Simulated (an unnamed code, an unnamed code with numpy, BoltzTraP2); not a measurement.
# Carriers in Mg2TeS (invented, CuAu-ordered zincblende type), part 4 of 4

Wanted: the gap, valleys, effective masses and constant-relaxation-time transport of Mg2TeS (invented, CuAu-ordered zincblende type).

unnamed code; DFT LDA, scalar-relativistic, plane waves, PAW.

So far, gap on the ground-state mesh (eV): step 2 (a first look on a coarse mesh) 2.58; step 3 (rough relaxation) 1.53; step 4 (relaxation) 1.58; step 5 (tight relaxation) 1.60; step 9 (effective masses) 1.60. Also hole density-of-states mass at 300 K (m_e): step 10 (Boltzmann transport at constant relaxation time) 3.51.

## Step 11: BoltzTraP2

A public code on the same bands checks the own sums.

This step: DFT LDA, scalar-relativistic, plane waves, PAW; rigid bands, constant relaxation time (BoltzTraP2 26.3.1).

Command:

```sh
$ btp2 -vv -n 2 interpolate -m 5 -e -0.1 -E 0.1 boltztrap.boltztrap
$ btp2 -vv -n 2 integrate interpolation.bt2 200:900:200
```

Numbers of over 12 decimals in the logs are rounded to 6 here.

Log:

```text
[... loader messages cut ...]
INFO    │ successfully loaded a VASP calculation
INFO    │ Fermi energy: 0.199132
INFO    │ Number of independent second-order linear response tensors: 2
INFO    │ Nvalence (before BANDANA) = 42.0
INFO    │ BANDANA output
INFO    │ 17 0.067667 0.101300 True
INFO    │ 18 0.084601 0.150608 True
INFO    │ 19 0.088605 0.167049 True
INFO    │ 20 0.099469 0.169776 True
INFO    │ 21 0.228487 0.332320 True
INFO    │ 22 0.278423 0.353577 True
INFO    │ Nvalence (after BANDANA chops off low and high lying bands) = 8.0
INFO    │ there are 216 irreducible k points in the input
INFO    │ 1080 irreducible k points have been requested
INFO    │ 16 unique rotations
INFO    │ 17280 total k points in the sphere
INFO    │ 1307 irreducible k points have been generated
INFO    │ the interpolation took 0.283 s
INFO    │ about to save the results to <dir>
INFO    │ saving the results took 0.0589 s
INFO    │ successfully loaded a BT2 calculation
INFO    │ Fermi energy: 0.199132
INFO    │ sucessfully loaded interpolation.bt2
INFO    │ rebuilding the bands took 0.599 s
INFO    │ computing the DOS took 0.214 s
INFO    │ smoothing the DOS took 0.00128 s
INFO    │ Temperatures: [200. 400. 600. 800.]
INFO    │ Fermi level from DFT: 0.199132
INFO    │ Refined Fermi level: 0.199173
INFO    │ Intrinsic chemical potential for each T: [0.19917346 0.19917346 0.19917346 0.19917346]
INFO    │ Chemical potentials: [0.09034135 0.09065773 0.0909741  0.09129047 0.09160684 0.09192322
INFO    │  ...
INFO    │ computing the FD moments took 0.556 s
INFO    │ trace output file: interpolation.trace
INFO    │ conductivity/seebeck output file: interpolation.condtens
INFO    │ Hall coefficient output file: interpolation.halltens
INFO    │ JSON output file: interpolation.btj
```

The job ended after 11 s (2 threads of AMD EPYC 7R13 (Zen 3), shared host; peak memory 0.61 GiB; 10 s of CPU time).

Resolved: 1.6 or more steps of the interpolation mesh to the thermal or Fermi wavevector, and some 400 points in the thermal shell; interpolated between the rows of .condtens and .halltens to the stated doping; y agrees with x. Transport, by row, the first 40 of 48 rows:

```tsv
T (K)	doping (cm^-3, + holes)	mu - E_VBM (eV)	S x (uV/K)	S z (uV/K)	sigma/tau x (1/(Ω m s))	sigma/tau z (1/(Ω m s))	kappa_e/tau x (W/(m K s))	kappa_e/tau z (W/(m K s))	R_H xyz, B along z (cm³/C)	resolved by the mesh
200	-1.00e21	2.449	-13.1	-13.2	4.99e19	7.23e19	2.61e14	3.77e14	-0.00641	no
200	-3.00e20	2.106	-5.8	-10.1	2.24e19	3.05e19	8.19e13	1.31e14	-0.0179	no
200	-1.00e20	1.871	-36.5	-75.6	6.69e18	9.86e18	4.18e13	5.03e13	-0.07	no
200	-3.00e19	1.728	-42	-81.9	2.60e18	4.23e18	1.17e13	1.25e13	-0.208	no
200	-1.00e19	1.657	-101	-63.6	8.45e17	1.30e18	3.98e12	5.64e12	-0.683	no
200	-1.00e18	1.59	-251	-306.2	1.05e17	1.27e17	3.71e11	2.43e11	-5.76	no
200	1.00e18	0.0741	648.3	612.9	5.74e16	2.27e15	1.85e11	1.44e10	1.89	no
200	1.00e19	0.0338	448.5	419.3	5.84e17	2.25e16	1.90e12	1.42e11	0.182	no
200	3.00e19	0.0134	351.2	334.7	1.81e18	6.60e16	5.94e12	4.15e11	0.0564	no
200	1.00e20	-0.0113	243	257.8	6.40e18	2.10e17	2.20e13	1.26e12	0.0145	no
200	3.00e20	-0.0382	155.1	201.9	1.86e19	6.22e17	7.22e13	3.11e12	0.0042	no
200	1.00e21	-0.0805	90.3	122	5.10e19	2.48e18	2.39e14	9.21e12	0.00107	no
400	-1.00e21	2.446	-22.2	-27.1	5.11e19	7.46e19	4.93e14	7.43e14	-0.00612	yes
400	-3.00e20	2.101	-31.6	-27.3	1.98e19	2.83e19	1.82e14	2.55e14	-0.0202	no
400	-1.00e20	1.866	-53	-62.6	7.52e18	1.06e19	7.39e13	9.74e13	-0.0629	no
400	-3.00e19	1.719	-103.5	-105.2	2.50e18	3.70e18	2.23e13	2.84e13	-0.212	no
400	-1.00e19	1.642	-170.8	-169	8.66e17	1.23e18	7.14e12	1.06e13	-0.646	no
400	-1.00e18	1.542	-349.7	-356.5	9.15e16	1.28e17	7.07e11	9.04e11	-6.3	no
400	1.00e18	0.1952	721.4	746.5	5.65e16	2.40e15	3.45e11	1.62e10	1.24	yes
400	1.00e19	0.1155	523.1	548.5	5.65e17	2.40e16	3.46e12	1.62e11	0.124	yes
400	3.00e19	0.0771	428.6	454.5	1.69e18	7.20e16	1.04e13	4.82e11	0.0408	yes
400	1.00e20	0.0335	325.7	352.9	5.63e18	2.41e17	3.48e13	1.57e12	0.0119	yes
400	3.00e20	-0.01	234.2	261.4	1.66e19	7.37e17	1.05e14	4.51e12	0.00373	yes
400	1.00e21	-0.0709	140	155.8	5.29e19	2.64e18	3.38e14	1.51e13	9.69e-4	no
600	-1.00e21	2.441	-34.1	-37.8	5.07e19	7.50e19	7.33e14	1.10e15	-0.00611	yes
600	-3.00e20	2.094	-47.5	-46.3	1.92e19	2.73e19	2.81e14	3.95e14	-0.0206	yes
600	-1.00e20	1.858	-78.1	-79.9	7.53e18	1.05e19	1.02e14	1.41e14	-0.0623	no
600	-3.00e19	1.704	-143.7	-141.3	2.46e18	3.52e18	3.04e13	4.23e13	-0.211	no
600	-1.00e19	1.615	-220.9	-220.2	8.45e17	1.21e18	1.01e13	1.41e13	-0.639	no
600	-1.00e18	1.481	-409	-410.2	8.68e16	1.23e17	1.00e12	1.37e12	-6.37	no
600	1.00e18	0.329	758.4	775.5	5.31e16	2.49e15	4.16e11	1.84e10	1.06	yes
600	1.00e19	0.2097	560.1	577.2	5.31e17	2.49e16	4.17e12	1.86e11	0.106	yes
600	3.00e19	0.1524	465.5	482.5	1.59e18	7.49e16	1.25e13	5.60e11	0.0351	yes
600	1.00e20	0.0884	362	378.7	5.28e18	2.50e17	4.18e13	1.87e12	0.0104	yes
600	3.00e20	0.0265	268.1	283.3	1.57e19	7.57e17	1.26e14	5.62e12	0.00334	yes
600	1.00e21	-0.0541	165.9	175.2	5.06e19	2.57e18	4.24e14	1.96e13	9.05e-4	yes
800	-1.00e21	2.435	-45.3	-48.6	5.04e19	7.48e19	9.70e14	1.44e15	-0.00612	yes
800	-3.00e20	2.083	-63.9	-64.8	1.90e19	2.69e19	3.72e14	5.32e14	-0.0208	yes
800	-1.00e20	1.846	-102	-102.6	7.39e18	1.03e19	1.29e14	1.83e14	-0.0625	no
800	-3.00e19	1.684	-176.2	-174.3	2.39e18	3.39e18	3.85e13	5.46e13	-0.211	no
```

Where its mesh resolves the carriers it lies within 1 µV/K of the own sums, in the mean over directions.

## Step 12: Transport again, with the gap or the interpolation changed

Another number of star functions tests whether the interpolation has settled.

This step: DFT LDA, scalar-relativistic, plane waves, PAW (unnamed code with numpy post-processing).

This step gave:

* hole density-of-states mass at 300 K: 3.52 m_e, all valleys
* electron density-of-states mass at 300 K: 0.256 m_e, all valleys; rough where light

Mean of the diagonal. The Seebeck coefficient by n-type doping:

```tsv
n-type doping (cm^-3)	300 K (μV/K)	600 K (μV/K)	900 K (μV/K)
1.0e17	-	-609	-664
1.0e18	-	-411	-468
3.0e18	-	-318	-374
1.0e19	-	-221	-274
3.0e19	-	-	-189
1.0e20	-	-77.6	-113
3.0e20	-22.1	-47.3	-73
1.0e21	-18.6	-34.7	-
```

Mean of the diagonal. Seebeck coefficient against p-type doping:

```tsv
p-type doping (cm^-3)	300 K (μV/K)	600 K (μV/K)	900 K (μV/K)
1.0e17	892	962	913
1.0e18	694	764	792
3.0e18	599	669	698
1.0e19	496	566	594
3.0e19	403	471	500
1.0e20	304	368	396
3.0e20	220	273	301
1.0e21	125	169	196
```

Settings: bands on 14×14×10 points, 314 star functions (1 a point), sums on 48×48×33; no shift of the gap.

For p-type 1e18 cm⁻³ at 900 K the Seebeck coefficient goes from 792 to 792 µV/K.

## Step 13: Results

```yaml
gap: 1.598 eV, indirect
valence_band_maximum: R
conduction_band_minimum: Γ
electron_masses_m: 0.198, 0.279, 0.279
hole_masses_m: 0.211, 2.03, 6.86
hole_valleys: 2
seebeck_coefficient_at_300_k_n_type_1e19_cm_minus3_x_y_z: -140, -140, -140 µV/K
seebeck_coefficient_at_300_k_p_type_1e19_cm_minus3_x_y_z: 488, 488, 513 µV/K
```

What this shows: Mg2TeS (invented, CuAu-ordered zincblende type) has an indirect gap of 1.60 eV at this level, from R to Γ, with conductivity masses of 0.24 mₑ (from the curvature) for electrons and 0.56 mₑ for holes. At 1e20 cm⁻³ and 300 K the power factor over τ is larger for holes, by a factor of 26; equal relaxation times are assumed, which favours heavy bands. BoltzTraP2 and the finer own interpolation differ by 0 µV/K in the median over 8 shared points, 1 at most. Between 1e17 and 1e18 cm⁻³ the Seebeck coefficient of holes falls by 198 µV/K, the (k/e) ln 10 = 198 µV/K a decade of a non-degenerate gas. Semilocal functionals usually give gaps that are too small, and light masses that are too light along with them. Spin–orbit coupling is left out, which can shift and split bands of the heavier elements. The structure was built on a prototype and is not known to exist; its stability against other structures was not tested.

[Launcher and loader lines and one remark on files are left out of these logs.]

[Logs are printed without paths, hosts, clocks, repeated set-up lines and the standing remarks that a program may print on its own settings, such as how far it seeks lower states.]

[Hosts, paths, dates, database ids (printed as entryN), source tags and the programs' standing remarks are cut or masked in the printed files.]
